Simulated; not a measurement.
# Electron scattering at the Σ3 (112) boundary in fcc Ni, starting shift (0, 0.5), part 3 of 3

Wanted: what the Σ3 (112) boundary in fcc Ni, starting shift (0, 0.5) costs an interconnect.

unnamed code; plane-wave DFT, PBE, PAW files, collinear spin; relaxation of a bicrystal slab with its lowest layers held; PAW set soft_1 (the session's first sound run).

So far. Step 3 (Transmission across the boundary): Nearest the Fermi level spin up passes 1.56 of 1.88 channels of the lower lead and spin down 2.68 of 5.08. Step 4 (Specific resistance): Averaged over the energies near the Fermi level, 59.8 % of the channels pass, which makes 0.274 fΩ m².

### Step 5. Single-crystal slab for reference

The free faces cost energy too. A single-crystal slab with the same faces and held layers is relaxed, so that they cancel.

This step: plane-wave DFT, PBE, PAW files, collinear spin; relaxation of a single-crystal slab with its lowest layers held; PAW set soft_1.

System of this step: Ni slab, plane (1, 1, 2). The cell holds 27 atoms: 27 Ni. Its edges and angles: a = 2.492 Å, b = 6.104 Å, c = 29.703 Å, α = 90.0°, β = 90.0°, γ = 90.0°. It derives from Ni. Vacuum lies along c.

The input, input.yaml:

```yaml
crystal:
  lattice:
    - [2.4918442969, 0.0, 0.0]
    - [0.0, 6.1037470459, 0.0]
    - [0.0, 0.0, 29.7026706828]
  atoms:
    - { symbol: Ni, position: [0.9999999995, 0.6666666665, 0.1683350313], spin: 1.0 }
    - { symbol: Ni, position: [0.4999999995, 0.3333333332, 0.1925528364], spin: 1.0 }
    - { symbol: Ni, position: [0.9999999995, 0.9999999999, 0.2167706414], spin: 1.0 }
    - { symbol: Ni, position: [0.4999999995, 0.6666666665, 0.2409884465], spin: 1.0 }
    - { symbol: Ni, position: [0.9999999996, 0.3333333332, 0.2652062515], spin: 1.0 }
    - { symbol: Ni, position: [0.4999999996, 0.9999999999, 0.2894240565], spin: 1.0 }
    - { symbol: Ni, position: [0.9999999996, 0.6666666666, 0.3136418616], spin: 1.0 }
    - { symbol: Ni, position: [0.4999999996, 0.3333333332, 0.3378596666], spin: 1.0 }
    - { symbol: Ni, position: [0.9999999996, 0.9999999999, 0.3620774717], spin: 1.0 }
    - { symbol: Ni, position: [0.4999999997, 0.6666666666, 0.3862952767], spin: 1.0 }
    - { symbol: Ni, position: [0.9999999997, 0.3333333332, 0.4105130817], spin: 1.0 }
    - { symbol: Ni, position: [0.4999999997, 0.9999999999, 0.4347308868], spin: 1.0 }
    - { symbol: Ni, position: [0.9999999997, 0.6666666666, 0.4589486918], spin: 1.0 }
    - { symbol: Ni, position: [0.4999999997, 0.3333333333, 0.4831664969], spin: 1.0 }
    - { symbol: Ni, position: [0.9999999998, 0.9999999999, 0.5073843019], spin: 1.0 }
    - { symbol: Ni, position: [0.4999999998, 0.6666666666, 0.5316021069], spin: 1.0 }
    - { symbol: Ni, position: [0.9999999998, 0.3333333333, 0.555819912], spin: 1.0 }
    - { symbol: Ni, position: [0.4999999998, 1.0, 0.580037717], spin: 1.0 }
    - { symbol: Ni, position: [0.9999999998, 0.6666666666, 0.6042555221], spin: 1.0 }
    - { symbol: Ni, position: [0.4999999999, 0.3333333333, 0.6284733271], spin: 1.0 }
    - { symbol: Ni, position: [0.9999999999, 1.0, 0.6526911322], spin: 1.0 }
    - { symbol: Ni, position: [0.4999999999, 0.6666666666, 0.6769089372], spin: 1.0 }
    - { symbol: Ni, position: [0.9999999999, 0.3333333333, 0.7011267422], spin: 1.0 }
    - { symbol: Ni, position: [0.4999999999, 1.0, 0.7253445473], spin: 1.0 }
    - { symbol: Ni, position: [1.0, 0.6666666667, 0.7495623523], spin: 1.0 }
    - { symbol: Ni, position: [0.5, 0.3333333333, 0.7737801574], spin: 1.0 }
    - { symbol: Ni, position: [0.0, 0.0, 0.7979979624], spin: 1.0 }
magnetization:
  spin_polarized: true
kpoints:
  mp_grid: { grid: [9, 4, 1] }
hamiltonian:
  xc: pbe
  pseudopotentials: { kind: paw, paw: { folder: soft_1 } }
scf:
  occupations: { method: fermi_dirac, width: 0.1 }
relax:
  f_tol: 0.03
  max_steps: 80
  constraints: [{ sites: [0, 1, 2, 3, 4] }]
```

Launch:

```
dft run input.yaml --threads 4 --pin off --max-ram 15360MiB --backend cpu --events-out ev --progress --plain --runs-dir out
```

Numbers of over 12 decimals in the logs are rounded to 6 here.

The log of the run:

```text
Warning: crystal.symmetry: narrowed to the stabiliser of the relax constraints — unitary ops 4 → 2; lowered at sites 0, 1, 2, 3, 4, 22, 23, 24, 25, 26 (the operations that carried what is held of a site onto what its image site leaves free; the constrained walk keeps no symmetry that its constraints do not admit)
[...]
Crystal: 27 atoms, lattice volume = 451.765 Å³
Basis set: ecut = 420 eV, 8783 PW (Γ), exchange–correlation on 36×90×400 points (8 copies of the dense FFT grid, shifted against one another)
Bands: 308, of which v1, the nominal top of the filled ones, is band 243 counted from 1 (242 counted from 0)
Symmetry: 2 space group operations
k-points: 15 of 36 (time reversal used)
[...]
Starting moments: Σ|m| = 27 μB on 27 of 27 sites
[...]
SCF iter   1: F=—  HF=-157649.274986 eV  |F-HF|=—  |Δ(HF+E_count)|=         —  Δρ=3.90e-2 (↑2.22e-2 ↓3.90e-2)  dr2=3.10e1  dr2_m=5.55e-1  M=24.255 μB ∫|m|=25.769 μB  β_m=0.30  ethr=3.10e-3  ⟨swp⟩=6.9  Hψ=37334  notcnv=0  defer=306
[...]
SCF iter  15: F=-157668.946954 eV  HF=-157668.946962 eV  |F-HF|=7.92e-6  |Δ(HF+E_count)|=   1.39e-6  Δρ=2.60e-5 (↑1.28e-5 ↓2.60e-5)  dr2=8.25e-6  dr2_m=2.67e-7  M=17.135 μB ∫|m|=19.596 μB  ethr=2.23e-9  ⟨swp⟩=2.7  Hψ=29369  notcnv=0
SCF 1 converged in 15 iterations: F = -157668.946954 eV  dr2 = 8.25e-6
[...]
relax step   1: F+E_penalty+E_count = -157668.94695417 eV  Δ(F+E_penalty+E_count) = +0.000e0 eV  max|allowed force component| = 6.282e-1 eV/Å  Δτ_max = 0.0000 Å  (15 SCF iters, dr2 threshold 2.25e-5 eV, accepted)
[...]
SCF iter   8: F=-157668.977761 eV  HF=-157668.977779 eV  |F-HF|=1.83e-5  |Δ(HF+E_count)|=   3.21e-6  Δρ=5.55e-5 (↑1.45e-5 ↓5.55e-5)  dr2=2.02e-5  dr2_m=3.37e-6  M=17.126 μB ∫|m|=19.581 μB  ethr=8.83e-10  ⟨swp⟩=2.1  Hψ=30778  notcnv=0
SCF 2 converged in 8 iterations: F = -157668.977761 eV  dr2 = 2.02e-5
relax step   2: F+E_penalty+E_count = -157668.97776101 eV  Δ(F+E_penalty+E_count) = -3.081e-2 eV  max|allowed force component| = 3.884e-1 eV/Å  Δτ_max = 0.0600 Å  (8 SCF iters, dr2 threshold 2.47e-5 eV, accepted)
SCF iter   1: F=—  HF=-157669.006528 eV  |F-HF|=—  |Δ(HF+E_count)|=         —  Δρ=3.45e-3 (↑1.35e-3 ↓3.45e-3)  dr2=3.01e-1  dr2_m=1.21e-2  M=17.127 μB ∫|m|=19.565 μB  β_m=0.30  ethr=2.58e-4  ⟨swp⟩=5.1  Hψ=23119  notcnv=0  defer=1056
[...]
SCF iter  10: F=-157668.998064 eV  HF=-157668.998065 eV  |F-HF|=1.45e-6  |Δ(HF+E_count)|=   3.99e-7  Δρ=1.33e-5 (↑5.48e-6 ↓1.33e-5)  dr2=1.86e-6  dr2_m=2.06e-7  M=17.109 μB ∫|m|=19.554 μB  ethr=5.52e-10  ⟨swp⟩=2.3  Hψ=32192  notcnv=0
SCF 3 converged in 10 iterations: F = -157668.998064 eV  dr2 = 1.86e-6
relax step   3: F+E_penalty+E_count = -157668.99806371 eV  Δ(F+E_penalty+E_count) = -2.030e-2 eV  max|allowed force component| = 6.278e-2 eV/Å  Δτ_max = 0.1032 Å  (10 SCF iters, dr2 threshold 9.43e-6 eV, accepted)
SCF iter   1: F=—  HF=-157668.998886 eV  |F-HF|=—  |Δ(HF+E_count)|=         —  Δρ=2.55e-4 (↑1.26e-4 ↓2.55e-4)  dr2=7.03e-4  dr2_m=7.22e-5  M=17.108 μB ∫|m|=19.553 μB  β_m=0.65  ethr=5.19e-6  ⟨swp⟩=3.1  Hψ=16115  notcnv=0  defer=1146
[...]
SCF iter   9: F=-157668.998512 eV  HF=-157668.998512 eV  |F-HF|=5.63e-8  |Δ(HF+E_count)|=  6.11e-10  Δρ=2.74e-6 (↑1.00e-6 ↓2.74e-6)  dr2=6.28e-8  dr2_m=5.19e-9  M=17.109 μB ∫|m|=19.554 μB  ethr=1.38e-11  ⟨swp⟩=2.7  Hψ=29634  notcnv=0
SCF 4 converged in 9 iterations: F = -157668.998512 eV  dr2 = 6.28e-8
relax step   4: F+E_penalty+E_count = -157668.99851223 eV  Δ(F+E_penalty+E_count) = -4.485e-4 eV  max|allowed force component| = 1.239e-2 eV/Å  Δτ_max = 0.0072 Å  (9 SCF iters, accepted)
SCF converged after 9 iterations
Magnetization: 17.1087 μB (251.5543 up, 234.4457 down)
Absolute magnetization: 19.5822 μB (∫|ρ↑−ρ↓|, with the PAW one-centre terms)
[...]
Per-site moments (μB) at R_I (Å): [(0.763712, 1.027886), (0.735332, 1.027886), (0.701839, 1.025091), (0.663411, 1.025631), (0.675411, 1.024162), (0.672288, 1.025091), (0.650177, 1.025631), (0.653795, 1.024162), (0.658706, 1.026533), (0.641964, 1.026559), (0.648864, 1.026914), (0.649364, 1.026303), (0.644853, 1.026326), (0.643371, 1.026935), (0.644742, 1.025713), (0.650466, 1.025326), (0.646894, 1.026869), (0.640219, 1.025326), (0.661595, 1.023262), (0.651540, 1.022997), (0.648244, 1.022605), (0.676476, 1.014180), (0.676005, 1.015670), (0.665080, 0.991339), (0.694903, 1.009388), (0.727778, 1.003515), (0.754548, 0.991339)]
Free energy (F): -157668.998512 eV
[...]
Internal energy: -157667.498476 eV  (E = F + TS)
E sigma→0 (E₀):  -157668.248494 eV
Entropy (-TS):   -1.500036 eV (-55.557 meV/atom)
Fermi energy:    10.048626 eV
[...]
--- Forces (eV/Å), atoms counted from 1 ---
  atom   1  Ni     0.00000000    -0.16177156     0.62672997
  atom   2  Ni     0.00000000     0.14343740     0.10919973
  atom   3  Ni    -0.00000000     0.04523708    -0.28858466
  atom   4  Ni    -0.00000000     0.06534089    -0.35200182
  atom   5  Ni    -0.00000000    -0.09433118    -0.09809223
  atom   6  Ni    -0.00000000     0.00019451     0.00016114
  atom   7  Ni    -0.00000000    -0.00001242     0.00062231
  atom   8  Ni     0.00000000     0.00010739     0.00065249
  atom   9  Ni     0.00000000     0.00015723    -0.00024966
  atom  10  Ni     0.00000000     0.00007318     0.00052275
  atom  11  Ni     0.00000000     0.00005984     0.00027942
  atom  12  Ni    -0.00000000    -0.00004090    -0.00083640
  atom  13  Ni     0.00000000    -0.00004919     0.00080068
  atom  14  Ni     0.00000000     0.00014115    -0.00003659
  atom  15  Ni    -0.00000000    -0.00009363    -0.00169028
  atom  16  Ni     0.00000000    -0.00014840     0.00161331
  atom  17  Ni     0.00000000     0.00030628    -0.00021163
  atom  18  Ni    -0.00000000    -0.00043290    -0.00281996
  atom  19  Ni     0.00000000    -0.00002623     0.00298981
  atom  20  Ni    -0.00000000     0.00071106    -0.00077323
  atom  21  Ni     0.00000000     0.00076527    -0.00172855
  atom  22  Ni     0.00000000    -0.00245940     0.00451712
  atom  23  Ni     0.00000000    -0.00402628    -0.00176270
  atom  24  Ni     0.00000000    -0.00568390    -0.01238614
  atom  25  Ni     0.00000000     0.00399449     0.00896429
  atom  26  Ni     0.00000000     0.00555198    -0.00422082
  atom  27  Ni     0.00000000     0.00301114     0.00837526
  max |Σ_I F_I| component: 3.36e-5 eV/Å
--- Relaxed structure (4 steps of the walk, 4 accepted, 0 SCFs on fresh bases) ---
  F+E_penalty+E_count = -157668.99851223 eV   max|allowed force component| = 1.239e-2 eV/Å
  atoms:
    - { symbol: Ni, position: [1.000000, 0.666667, 0.168335] }
    - { symbol: Ni, position: [0.500000, 0.333333, 0.192553] }
    - { symbol: Ni, position: [1.000000, 1.000000, 0.216771] }
    - { symbol: Ni, position: [0.500000, 0.666667, 0.240988] }
    - { symbol: Ni, position: [1.000000, 0.333333, 0.265206] }
    - { symbol: Ni, position: [0.500000, 0.999927, 0.289161] }
    - { symbol: Ni, position: [1.000000, 0.667191, 0.313429] }
    - { symbol: Ni, position: [0.500000, 0.333883, 0.337508] }
    - { symbol: Ni, position: [1.000000, 1.000402, 0.361709] }
    - { symbol: Ni, position: [0.500000, 0.666837, 0.385983] }
    - { symbol: Ni, position: [1.000000, 0.333453, 0.410089] }
    - { symbol: Ni, position: [0.500000, 1.000081, 0.434257] }
    - { symbol: Ni, position: [1.000000, 0.666695, 0.458524] }
    - { symbol: Ni, position: [0.500000, 0.333376, 0.482660] }
    - { symbol: Ni, position: [1.000000, 0.999952, 0.506761] }
    - { symbol: Ni, position: [0.500000, 0.666567, 0.531113] }
    - { symbol: Ni, position: [1.000000, 0.333304, 0.555223] }
    - { symbol: Ni, position: [0.500000, 0.999819, 0.579210] }
    - { symbol: Ni, position: [1.000000, 0.666296, 0.603779] }
    - { symbol: Ni, position: [0.500000, 0.332856, 0.627781] }
    - { symbol: Ni, position: [1.000000, 0.999373, 0.651634] }
    - { symbol: Ni, position: [0.500000, 0.666489, 0.676581] }
    - { symbol: Ni, position: [1.000000, 0.334686, 0.699972] }
    - { symbol: Ni, position: [0.500000, 0.997366, 0.723788] }
    - { symbol: Ni, position: [1.000000, 0.665787, 0.750222] }
    - { symbol: Ni, position: [0.500000, 0.334596, 0.771472] }
    - { symbol: Ni, position: [3.862500967305531e-18, 0.00859073, 0.792937] }
```

The job ended after 22 min (4 threads of Arm Neoverse V1, shared host; peak memory 4.6 GiB).

The steps of the relaxation:

```
step  energy less that of the first step (eV)  largest force component (eV/Å)
   1                                   0.0000                          0.6282
   2                                  -0.0308                          0.3884
   3                                  -0.0511                          0.0628
   4                                  -0.0516                          0.0124
```

The atoms that moved most (Å):

| atom | dx | dy | dz | length |
| --- | --- | --- | --- | --- |
| Ni27 | 0.000 | 0.052 | -0.150 | 0.159 |
| Ni26 | 0.000 | 0.008 | -0.069 | 0.069 |
| Ni24 | 0.000 | -0.016 | -0.046 | 0.049 |
| Ni23 | 0.000 | 0.008 | -0.034 | 0.035 |
| Ni21 | 0.000 | -0.004 | -0.031 | 0.032 |
| Ni18 | 0.000 | -0.001 | -0.025 | 0.025 |
| Ni20 | 0.000 | -0.003 | -0.021 | 0.021 |
| Ni25 | 0.000 | -0.005 | 0.020 | 0.020 |

Final coordinates:

```
Ni
1.0
     2.49184    0.00000    0.00000
     0.00000    6.10375    0.00000
     0.00000    0.00000   29.70267
Ni
27
Direct
  0.00000 0.66667 0.16834
  0.50000 0.33333 0.19255
  0.00000 0.00000 0.21677
  0.50000 0.66667 0.24099
  0.00000 0.33333 0.26521
  0.50000 0.99993 0.28916
  0.00000 0.66719 0.31343
  0.50000 0.33388 0.33751
  0.00000 0.00040 0.36171
  0.50000 0.66684 0.38598
  0.00000 0.33345 0.41009
  0.50000 0.00008 0.43426
  0.00000 0.66670 0.45852
  0.50000 0.33338 0.48266
  0.00000 0.99995 0.50676
  0.50000 0.66657 0.53111
  0.00000 0.33330 0.55522
  0.50000 0.99982 0.57921
  0.00000 0.66630 0.60378
  0.50000 0.33286 0.62778
  0.00000 0.99937 0.65163
  0.50000 0.66649 0.67658
  0.00000 0.33469 0.69997
  0.50000 0.99737 0.72379
  0.00000 0.66579 0.75022
  0.50000 0.33460 0.77147
  0.00000 0.00859 0.79294
```

Numbers from this step:

```yaml
free_energy: -157668.9985 eV
energy_at_zero_smearing: -157668.2485 eV
fermi_energy: 10.05 eV
magnetization: 17.11 μB
absolute_magnetization: 19.58 μB
```

The largest force component on a free atom ends at 0.012 eV/Å, under the tolerance of 0.03, after 4 steps.

### Step 6. Bulk reference

The perfect crystal gives the energy per atom, for the atoms by which bicrystal and slab differ.

This step: plane-wave DFT, PBE, PAW files, collinear spin; bulk reference; PAW set soft_1.

System of this step: Ni. It takes space group Fm-3m (No. 225, cubic). The conventional cell has a = 3.524 Å, b = 3.524 Å, c = 3.524 Å, α = 90.00°, β = 90.00°, γ = 90.00°. Ni has 12 Ni at 2.49 Å nearest.

input.yaml, the sections that differ from step 5:

```yaml
crystal:
  lattice:
    - [0.0, 1.762, 1.762]
    - [1.762, 0.0, 1.762]
    - [1.762, 1.762, 0.0]
  atoms:
    - { symbol: Ni, position: [0.0, 0.0, 0.0], spin: 1.0 }
kpoints:
  mp_grid: { grid: [21, 21, 21] }
# magnetization, hamiltonian, scf: as in step 5
# relax: removed
```

The log of the run:

```text
[...]
Crystal: 1 atoms, lattice volume = 10.941 Å³
Basis set: ecut = 420 eV, 181 PW (Γ)
Bands: 14, of which v1, the nominal top of the filled ones, is band 9 counted from 1 (8 counted from 0)
Symmetry: 48 space group operations
[...]
k-points: 286 of 9261
[...]
Starting moments: Σ|m| = 1 μB on 1 of 1 site
[...]
SCF iter   1: F=—  HF=-5839.121648 eV  |F-HF|=—  |Δ(HF+E_count)|=         —  Δρ=5.33e-2 (↑5.14e-2 ↓5.33e-2)  dr2=6.62e-1  dr2_m=8.32e-3  M=0.821 μB ∫|m|=0.879 μB  β_m=0.30  ethr=3.10e-3  ⟨swp⟩=3.4  Hψ=35325  notcnv=0
[...]
SCF iter  11: F=-5839.751766 eV  HF=-5839.751766 eV  |F-HF|=7.12e-10  |Δ(HF+E_count)|=   2.64e-9  Δρ=2.24e-6 (↑1.50e-6 ↓2.24e-6)  dr2=8.63e-10  dr2_m=1.63e-11  M=0.624 μB ∫|m|=0.713 μB  ethr=4.67e-12  ⟨swp⟩=1.0  Hψ=23671  notcnv=0
SCF 1 converged in 11 iterations: F = -5839.751766 eV  dr2 = 8.63e-10
[...]
SCF converged after 11 iterations
Magnetization: 0.6244 μB (9.3122 up, 8.6878 down)
Absolute magnetization: 0.7139 μB (∫|ρ↑−ρ↓|, with the PAW one-centre terms)
[...]
Per-site moments (μB) at R_I (Å): [(0.662368, 1.027886)]
Free energy (F): -5839.751766 eV
[...]
Internal energy: -5839.697746 eV  (E = F + TS)
E sigma→0 (E₀):  -5839.724756 eV
Entropy (-TS):   -0.054020 eV (-54.020 meV/atom)
Fermi energy:    17.818625 eV
[...]
```

Run time: 2.6 s. Hardware: 4 threads; peak memory 0.33 GiB.

This step gave:

```yaml
free_energy: -5839.7518 eV
energy_at_zero_smearing: -5839.7248 eV
fermi_energy: 17.82 eV
magnetization: 0.6244 μB
absolute_magnetization: 0.7139 μB
site_moments: 0.6624 μB
```

The cell carries a net spin moment of 0.62 μB and an absolute one of 0.71 μB.

### Step 7. Boundary energy

This step: plane-wave DFT, PBE, PAW files, collinear spin; bicrystal less single-crystal slab less bulk atoms, a boundary area; PAW set soft_1.

This step gave:

```
excess energy of the cell : 0.9113 eV
boundary energy           : 0.9599 J/m²
```

The boundary costs 0.96 J/m².

By hand: 0.911 eV / 15.21 Å² × 16.02 = 0.960 J/m².

### Step 8. Outcome

* specific resistance of the boundary: 0.274 fΩ m²
* share of channels that pass: 0.598
* boundary energy: 0.960 J/m²

What this shows: The boundary has a specific resistance of 0.27 fΩ m² and an energy of 0.96 J/m². The boundary reflects 40 % of the channels; 0.27 fΩ m² is 2.7×10⁻¹² Ω·cm². That equals the resistance of 3.8 nm of bulk Ni at 300 K (measured 7.2 µΩ cm, CRC Handbook of Chemistry and Physics, 84th ed., 2003, Electrical Resistivity of Pure Metals). One starting structure was relaxed; another shift or atom count at the boundary may lie lower. One magnetic start was tried, and the two spins conduct in parallel without mixing.

[Logs are printed without paths, hosts, clocks, repeated set-up lines and the standing remarks that a program may print on its own settings, such as how far it seeks lower states.]

[Hosts, paths, dates, database ids (printed as entryN), source tags and the programs' standing remarks are cut or masked in the printed files.]
